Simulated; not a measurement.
# Simulated STM of Ag(110)-(1x3)-F, longbridge site, part 3 of 3

Wanted: filled- and empty-state images of Ag(110)-(1x3)-F, longbridge site.

Plane-wave DFT, PBE-D3(BJ), built-in PAW (the session's first sound run).

So far, work function, upper face (eV): step 2 (relaxation) 4.84.

## 3. Images and spectra (continued)

Level of this step: plane-wave DFT, PBE-D3(BJ), built-in PAW; Tersoff-Hamann images.

Band density in the ca plane at fractional y = 0.000, with atoms of Ag and F within 0.2 Å of it.

Ten steps, logarithmic in the rise over the least value, from '0' (0.000 Å⁻³) to '9' (0.068 Å⁻³), each cell a mean:
```
24555764334568754345786543210000000000000000
23455544344445444445665543210000000000000000
22345554444444444444554432100000000000000000
12344454444444444444443322100000000000000000
12344554444444444444443322100000000000000000
12345544444444444444444432100000000000000000
23455554333455544333555543210000000000000000
23456875333578864334786543210000000000000000
23455764333578754334675543210000000000000000
23455544333444444333455443110000000000000000
12344554444444444444444332100000000000000000
12344454444444444444443321100000000000000000
12344554444444444444444332100000000000000000
23445544444444444444555432110000000000000000
23455554334456544345675543210000000000000000
24556875334578864335787543210000000000000000
23455775334567754334567542100000000000000000
23445444344444444333344322100000000000000000
12344444444444444433214553100000000000000000
12234444444433444432138985200000000000000000
12334444444444444432127974200000000000000000
12344444444444444433222332100000000000000000
23455554334555544333455432100000000000000000
23556875334578854334677543110000000000000000
```
Columns run along c (16.0 Å, from fractional 0.29 to 0.97 of the cell), rows up along a (12.3 Å). Atoms in or near the plane, at fractional coordinates: Ag at (0.37, 0.00), Ag at (0.37, 0.33), Ag at (0.37, 0.67), Ag at (0.49, 0.00), Ag at (0.49, 0.33), Ag at (0.49, 0.67), Ag at (0.61, 0.99), Ag at (0.61, 0.34), Ag at (0.61, 0.67), F at (0.65, 0.17).

Band density in the ca plane at fractional y = 0.000, with atoms of Ag and F within 0.2 Å of it.

Ten steps, logarithmic in the rise over the least value, from '0' (0.00 Å⁻³) to '9' (0.23 Å⁻³), each cell a mean:
```
23555765333467764345786543210000000000000000
23444443333344443345664443210000000000000000
12334444333444433344554432100000000000000000
11233444444444433344443322100000000000000000
12233444444444443334443322100000000000000000
12344444333444443333444432100000000000000000
23455554333455544334455543210000000000000000
24556875334678864335786553210000000000000000
23555765333577754334676553210000000000000000
23455443333444443333444443210000000000000000
12334444334444443333444332100000000000000000
11233444444444443344443321100000000000000000
12233444444444433344444332100000000000000000
12344443333333333345554432100000000000000000
23454544333345543345665543210000000000000000
23556875334578864335787543210000000000000000
23555764334567754334566542100000000000000000
23444443333444433333343321100000000000000000
12334444333333333332114553100000000000000000
11233344443333333332038985200000000000000000
11233444443333333332027974200000000000000000
12344444333333333332212332100000000000000000
23455544333445543333355432100000000000000000
23556875334678764335677543100000000000000000
```
Columns run along c (16.0 Å, from fractional 0.29 to 0.97 of the cell), rows up along a (12.3 Å). Atoms in or near the plane, at fractional coordinates: Ag at (0.37, 0.00), Ag at (0.37, 0.33), Ag at (0.37, 0.67), Ag at (0.49, 0.00), Ag at (0.49, 0.33), Ag at (0.49, 0.67), Ag at (0.61, 0.99), Ag at (0.61, 0.34), Ag at (0.61, 0.67), F at (0.65, 0.17).

By hand: a state at energy E under a flat barrier decays with κ = 0.512 √(barrier in eV) Å⁻¹. For the window at +0.05 V the mean barrier is 4.83 − (+0.03) = 4.80 eV, so κ = 1.12 Å⁻¹ for states at the zone centre; the fit gives 1.26 Å⁻¹. It is larger, as for states with momentum along the surface, which decay faster.

Over the biases and setpoints the corrugation runs from 0.31 to 1.3 Å.

## 4. Varying the input

A run with a changed input: it repeats the earlier run that gave the images with kpoints.mp_grid.grid from [6, 20, 1] to [2, 5, 1]; its output block differs too.

input.yaml reads:

```yaml
crystal:
  lattice:
    - [12.27, 0.0, 0.0]
    - [0.0, 2.8920667351, 0.0]
    - [0.0, 0.0, 23.2841334701]
  atoms:
    - { symbol: Ag, position: [1.7e-09, 0.0, 0.3650554577] }
    - { symbol: Ag, position: [0.3333333317, 0.0, 0.3650554577] }
    - { symbol: Ag, position: [0.6666666667, 0.0, 0.3650554577] }
    - { symbol: Ag, position: [0.1666666667, 0.5, 0.4271592662] }
    - { symbol: Ag, position: [0.5000000017, 0.5, 0.4271592662] }
    - { symbol: Ag, position: [0.8333333317, 0.5, 0.4271592662] }
    - { symbol: Ag, position: [-0.0010216179, 0.0, 0.4900874466] }
    - { symbol: Ag, position: [0.3343549513, 0.0, 0.4900874466] }
    - { symbol: Ag, position: [0.6666666667, 0.0, 0.4887873736] }
    - { symbol: Ag, position: [0.1666666667, 0.5, 0.5506594577] }
    - { symbol: Ag, position: [0.5014278354, 0.5, 0.5531576919] }
    - { symbol: Ag, position: [0.8319054979, 0.5, 0.5531576919] }
    - { symbol: Ag, position: [-0.0079269987, 0.0, 0.6131123439] }
    - { symbol: Ag, position: [0.341260332, 0.0, 0.6131123439] }
    - { symbol: Ag, position: [0.6666666667, 0.0, 0.6122368066] }
    - { symbol: F, position: [0.1666666667, 0.0, 0.6457361377] }
kpoints:
  mp_grid: { grid: [2, 5, 1] }
hamiltonian:
  xc: pbe
  dispersion: d3bj
scf:
  occupations: { method: fermi_dirac, width: 0.05 }
  convergence: { dr2_threshold: 1.0e-09 }
  n_extra_bands: 31
efield:
  axis: 3
  dipole_correction: true
  ramp_position: 0.97
  ramp_width: 0.06
output:
  band_densities: [{ e_range: [-0.4, 0] }, { e_range: [0, 0.4] }]
  write_potential: true
  write_density: true
  volumetric_format: npy
basis:
  ecutwfc: "600 eV"
```

Started as:

```bash
> dft run input.yaml --threads 4 --pin off --max-ram 12288MiB --backend cpu --events-out ev --progress --plain --runs-dir out
```

Numbers of over 12 decimals in the logs are rounded to 6 here.

The log of the run:

```text
[...]
Crystal: 16 atoms, lattice volume = 826.253 Å³
Basis set: ecut = 600 eV, 27539 PW (Γ)
Bands: 177, of which v1, the nominal top of the filled ones, is band 146 counted from 1 (145 counted from 0)
Symmetry: 4 space group operations
[...]
k-points: 6 of 10
[...]
SCF iter   1: F=—  HF=-114668.647495 eV  |F-HF|=—  |Δ(HF+E_count)|=         —  Δρ=1.62e-3  dr2=1.08e-1  ethr=1.77e-3  p=-0.132 e·Å  D=-2.89e-2 V/Å  ΔV_dip=0.67 eV  dr2_dipole=4.74e-3  V_vac-E_F(+/−)=4.90/4.22 eV  ⟨swp⟩=7.0  Hψ=4324  notcnv=0  defer=45
[...]
SCF iter  11: F=-114668.651480 eV  HF=-114668.651480 eV  |F-HF|=4.95e-10  |Δ(HF+E_count)|=   1.73e-9  Δρ=1.37e-7  dr2=1.78e-10  ethr=1.00e-12  p=-0.134 e·Å  D=-2.93e-2 V/Å  ΔV_dip=0.68 eV  dr2_dipole=1.15e-12  V_vac-E_F(+/−)=5.03/4.35 eV  ⟨swp⟩=16.7  Hψ=4824  notcnv=0
SCF 1 converged in 11 iterations: F = -114668.651480 eV  dr2 = 1.78e-10
[...]
SCF converged after 11 iterations
Free energy (F): -114668.651480 eV
[...]
Internal energy: -114668.611542 eV  (E = F + TS)
E sigma→0 (E₀):  -114668.631511 eV
Entropy (-TS):   -0.039938 eV (-2.496 meV/atom)
Fermi energy:    2.185110 eV
Dipole field:    D = -0.029287 V/Å  (p = -0.133731 e·Å, saw-weighted, corrected)
Work function:   Φ+ = 5.0277 eV   Φ− = 4.3458 eV
[...]
--- Band table (eV; the first three rows and the last of 6) ---
  k-point 0: bands = [... 142 lower, -0.2649, 0.2455, 0.2546, 0.9823, 1.0111, 1.3448, 1.7342, 2.2486, ... 27 higher]
  k-point 1: bands = [... 142 lower, 0.0284, 0.6755, 0.9346, 1.7195, 2.1719, 2.4205, 2.8171, 3.2122, ... 27 higher]
  k-point 2: bands = [... 142 lower, 1.5191, 2.7677, 2.9491, 3.6373, 4.0249, 4.0343, 4.4377, 4.9771, ... 27 higher]
  k-point 5: bands = [... 142 lower, 2.0001, 2.2090, 2.5444, 3.8026, 4.0222, 4.0878, 4.5418, 4.6106, ... 27 higher]
--- Band densities, each state counted as filled ---
  window                                       electrons  max residual (eV)  cut levels
  e_range: [-0.4, 0]                            1.800000             2.7e-6           0
  e_range: [0, 0.4]                             1.400000             1.2e-5           0
```

Run time: 77 s. Hardware: 4 threads of Arm Neoverse V1, shared host; peak memory 4.7 GiB; 4.9 min of CPU time.

| quantity | this run | earlier run | difference |
| --- | --- | --- | --- |
| work function, upper face (eV) | 5.028 | 4.829 | 0.20 |
| work function, lower face (eV) | 4.346 | 4.170 | 0.18 |
| dipole along the normal (e·Å) | -0.1337 | -0.1292 | -0.0045 |
| decay constant at -0.4 V (Å⁻¹) | 1.258 | 1.249 | 0.0092 |
| corrugation at -0.4 V, setpoint from 3.5 Å (Å) | 0.3203 | 0.3470 | -0.027 |
| decay constant at +0.4 V (Å⁻¹) | 1.243 | 1.249 | -0.0059 |
| corrugation at +0.4 V, setpoint from 3.5 Å (Å) | 1.641 | 0.5577 | 1.1 |

What moves beyond 0.01 in its unit (for the dipole 0.5 % and 5e-5 e·Å, for corrugations under 0.1 Å a tenth of their size): corrugation at +0.4 V, setpoint from 3.5 Å (+1.08 Å), work function, upper face (+0.199 eV), work function, lower face (+0.176 eV), dipole along the normal (-0.0045 e·Å) and corrugation at -0.4 V, setpoint from 3.5 Å (-0.0267 Å).

The change shows in the results, which are not taken further.

## 5. The same run with other settings: basis.xc_grid = 3 and basis.ecutwfc = "800 eV"

Another changed input: it repeats the earlier run that gave the images with basis.xc_grid to 3 and basis.ecutwfc from 600 eV to 800 eV; its output block differs too.

input.yaml: that of step 4 with these lines changed.

```diff
@@ -23,3 +23,3 @@
 kpoints:
-  mp_grid: { grid: [2, 5, 1] }
+  mp_grid: { grid: [6, 20, 1] }
 hamiltonian:
@@ -42,2 +42,3 @@
 basis:
-  ecutwfc: "600 eV"
+  ecutwfc: "800 eV"
+  xc_grid: 3
```

The log of the run:

```text
[...]
Crystal: 16 atoms, lattice volume = 826.253 Å³
Basis set: ecut = 800 eV, 42495 PW (Γ), exchange–correlation on 360×81×648 points (27 copies of the dense FFT grid, shifted against one another)
Bands: 177, of which v1, the nominal top of the filled ones, is band 146 counted from 1 (145 counted from 0)
Symmetry: 4 space group operations
[...]
k-points: 44 of 120
[...]
SCF iter   1: F=—  HF=-114668.478941 eV  |F-HF|=—  |Δ(HF+E_count)|=         —  Δρ=1.35e-3  dr2=3.61e-2  ethr=1.77e-3  p=-0.132 e·Å  D=-2.89e-2 V/Å  ΔV_dip=0.67 eV  dr2_dipole=2.46e-5  V_vac-E_F(+/−)=4.74/4.07 eV  ⟨swp⟩=13.4  Hψ=36741  notcnv=0  defer=762
[...]
SCF iter  10: F=-114668.491141 eV  HF=-114668.491141 eV  |F-HF|=9.46e-10  |Δ(HF+E_count)|=   1.60e-9  Δρ=1.44e-7  dr2=2.11e-10  ethr=1.00e-12  p=-0.129 e·Å  D=-2.83e-2 V/Å  ΔV_dip=0.66 eV  dr2_dipole=4.57e-13  V_vac-E_F(+/−)=4.83/4.17 eV  ⟨swp⟩=27.5  Hψ=35521  notcnv=0
SCF 1 converged in 10 iterations: F = -114668.491141 eV  dr2 = 2.11e-10
[...]
SCF converged after 10 iterations
Free energy (F): -114668.491141 eV
[...]
Internal energy: -114668.455415 eV  (E = F + TS)
E sigma→0 (E₀):  -114668.473278 eV
Entropy (-TS):   -0.035726 eV (-2.233 meV/atom)
Fermi energy:    2.364002 eV
Dipole field:    D = -0.028310 V/Å  (p = -0.129268 e·Å, saw-weighted, corrected)
Work function:   Φ+ = 4.8288 eV   Φ− = 4.1697 eV
[...]
--- Band table (eV; the first three rows and the last of 44) ---
  k-point 0: bands = [... 142 lower, -0.2598, 0.2685, 0.2688, 0.9805, 1.0354, 1.3766, 1.7415, 2.2718, ... 27 higher]
  k-point 1: bands = [... 142 lower, -0.1591, 0.2107, 0.3410, 1.0324, 1.1382, 1.4661, 1.8303, 2.3466, ... 27 higher]
  k-point 2: bands = [... 142 lower, 0.0604, 0.1231, 0.4803, 1.1812, 1.4045, 1.7068, 2.0714, 2.5538, ... 27 higher]
  k-point 43: bands = [... 142 lower, 2.4599, 2.9607, 3.2226, 3.5000, 3.7021, 3.8676, 3.9934, 4.8218, ... 27 higher]
--- Band densities, each state counted as filled ---
  window                                       electrons  max residual (eV)  cut levels
  e_range: [-0.4, 0]                            1.650000             3.5e-6           0
  e_range: [0, 0.4]                             1.800000             1.9e-5           0
```

Run time: 13 min. Hardware: 4 threads; peak memory 9.6 GiB; 53 min of CPU time.

This step gave:

| Item | Value |
| --- | --- |
| energy at zero smearing | -114668.4733 eV |
| dipole along the normal | -0.1293 e·Å |
| decay constant at -0.4 V | 1.248 Å⁻¹ |
| decay constant at +0.4 V | 1.248 Å⁻¹ |
| step between the vacuum levels | 0.6592 eV |

Tip height over the top atom over a1 and a2. Constant current at the density 2.135e-06 e/Å^3, sample bias -0.4 V.

Ten even steps from '_' (3.25 Å) to '@' (3.60 Å):
```
##**==--::::::--==**##%%@@%%%%####%%@@@@@@@@@@%%####%%%%@@%%
##**==--::::::--==**##%%%%%%%%####%%@@@@@@@@@@%%####%%%%%%%%
##**==--::::::--==**##%%%%%%######%%%%@@@@@@%%%%######%%%%%%
##**==--::..::--==**##%%%%%%######%%%%@@@@@@%%%%######%%%%%%
##**==--::..::--==**##%%%%%%######%%%%@@@@@@%%%%######%%%%%%
##**==::......::==**##%%%%%%######%%%%@@@@@@%%%%######%%%%%%
##**==::......::==**##%%%%%%########%%@@@@@@%%########%%%%%%
##**==::..__..::==**##%%%%%%########%%@@@@@@%%########%%%%%%
##++==::..__..::==++##%%%%%%########%%@@@@@@%%########%%%%%%
##++==::______::==++##%%%%%%########%%@@@@@@%%########%%%%%%
##++--::______::--++##%%%%%%########%%@@@@@@%%########%%%%%%
##++--..______..--++##%%%%%%########%%@@@@@@%%########%%%%%%
##++--..______..--++##%%%%%%########%%@@@@@@%%########%%%%%%
##++--..______..--++##%%%%%%########%%@@@@@@%%########%%%%%%
##++--..______..--++##%%%%%%########%%@@@@@@%%########%%%%%%
##++--::______::--++##%%%%%%########%%@@@@@@%%########%%%%%%
##++==::______::==++##%%%%%%########%%@@@@@@%%########%%%%%%
##++==::..__..::==++##%%%%%%########%%@@@@@@%%########%%%%%%
##**==::..__..::==**##%%%%%%########%%@@@@@@%%########%%%%%%
##**==::......::==**##%%%%%%########%%@@@@@@%%########%%%%%%
##**==::......::==**##%%%%%%######%%%%@@@@@@%%%%######%%%%%%
##**==--::..::--==**##%%%%%%######%%%%@@@@@@%%%%######%%%%%%
##**==--::..::--==**##%%%%%%######%%%%@@@@@@%%%%######%%%%%%
##**==--::::::--==**##%%%%%%######%%%%@@@@@@%%%%######%%%%%%
##**==--::::::--==**##%%%%%%%%####%%@@@@@@@@@@%%####%%%%%%%%
##**==--::::::--==**##%%@@%%%%####%%@@@@@@@@@@%%####%%%%@@%%
##**==--::::::--==**##%%@@%%%%####%%@@@@@@@@@@%%####%%%%@@%%
```
Columns: a1 from 0 to 0.967; rows upwards: a2 from 0 to 0.963.

Tip height over the top atom over a1 and a2. Constant current at the density 2.231e-06 e/Å^3, sample bias +0.4 V.

Values in Å, 12 rows by 16 columns, each cell a mean:
```
3.46 3.34 3.26 3.27 3.36 3.47 3.53 3.52 3.53 3.61 3.67 3.67 3.59 3.52 3.52 3.53
3.46 3.34 3.25 3.26 3.35 3.47 3.52 3.52 3.53 3.60 3.67 3.66 3.59 3.52 3.52 3.52
3.45 3.32 3.23 3.23 3.34 3.46 3.52 3.51 3.52 3.60 3.67 3.66 3.59 3.52 3.51 3.52
3.45 3.31 3.20 3.21 3.33 3.46 3.52 3.51 3.52 3.60 3.66 3.66 3.58 3.51 3.51 3.52
3.44 3.29 3.17 3.18 3.32 3.45 3.51 3.50 3.51 3.59 3.66 3.66 3.58 3.51 3.51 3.51
3.44 3.29 3.16 3.17 3.31 3.45 3.51 3.50 3.51 3.59 3.66 3.65 3.58 3.51 3.51 3.51
3.44 3.29 3.16 3.17 3.31 3.45 3.51 3.50 3.51 3.59 3.66 3.65 3.58 3.51 3.51 3.51
3.44 3.30 3.18 3.19 3.32 3.46 3.52 3.51 3.52 3.60 3.66 3.66 3.58 3.51 3.51 3.51
3.45 3.31 3.21 3.22 3.33 3.46 3.52 3.51 3.52 3.60 3.67 3.66 3.59 3.52 3.51 3.52
3.45 3.33 3.24 3.25 3.35 3.47 3.52 3.51 3.52 3.60 3.67 3.66 3.59 3.52 3.52 3.52
3.46 3.34 3.26 3.26 3.36 3.47 3.53 3.52 3.53 3.61 3.67 3.67 3.59 3.52 3.52 3.53
3.46 3.35 3.27 3.27 3.36 3.47 3.53 3.52 3.53 3.61 3.67 3.67 3.59 3.52 3.52 3.53
```
Columns: a1 from 0 to 0.967; rows upwards: a2 from 0 to 0.963.

| quantity | this run | earlier run | difference |
| --- | --- | --- | --- |
| work function, upper face (eV) | 4.829 | 4.829 | 8.5e-5 |
| work function, lower face (eV) | 4.170 | 4.170 | -8.7e-5 |
| dipole along the normal (e·Å) | -0.1293 | -0.1292 | -3.4e-5 |
| decay constant at -0.4 V (Å⁻¹) | 1.248 | 1.249 | -6.9e-4 |
| corrugation at -0.4 V, setpoint from 3.5 Å (Å) | 0.3482 | 0.3470 | 0.0012 |
| decay constant at +0.4 V (Å⁻¹) | 1.248 | 1.249 | -7.0e-4 |
| corrugation at +0.4 V, setpoint from 3.5 Å (Å) | 0.5592 | 0.5577 | 0.0015 |

Nothing in the table moves by 0.01 in its unit (for the dipole 0.5 % and 5e-5 e·Å).

## 6. What came out

```yaml
work_function: 4.83 eV
filled_states_sample_bias_minus_0p05_v_setpoint_the_mean_density_at_3p5_a: corrugation 0.31 Å, highest over Ag
filled_states_sample_bias_minus_0p4_v_setpoint_the_mean_density_at_3p5_a: corrugation 0.35 Å, highest over Ag
filled_states_sample_bias_minus_1p2_v_setpoint_the_mean_density_at_3p5_a: corrugation 0.51 Å, highest over Ag
empty_states_sample_bias_plus_0p05_v_setpoint_the_mean_density_at_3p5_a: corrugation 1.3 Å, highest over Ag
empty_states_sample_bias_plus_0p4_v_setpoint_the_mean_density_at_3p5_a: corrugation 0.56 Å, highest over Ag
empty_states_sample_bias_plus_1p2_v_setpoint_the_mean_density_at_3p5_a: corrugation 1.1 Å, highest over Ag
```

**Reading.** The bright spots lie over Ag in the filled states and over Ag in the empty states, with corrugations from 0.31 to 1.3 Å. Between 3 and 5 Å the density falls as exp(−2κz) with κ from 1.05 to 1.26 Å⁻¹, so the current drops by a factor of 8.1 to 12 per ångström. Windows of 0.1 eV or less hold few states of the mesh, so their images are sensitive to sampling. The Tersoff-Hamann model takes an s-wave tip and leaves out forces between tip and sample. The in-plane cell was held at the value typed in, not relaxed. Spin-orbit coupling is left out, which matters for the bands of elements this heavy.

[Logs are printed without paths, hosts, clocks, repeated set-up lines and the standing remarks that a program may print on its own settings, such as how far it seeks lower states.]

[Hosts, paths, dates, database ids (printed as entryN), source tags and the programs' standing remarks are cut or masked in the printed files.]
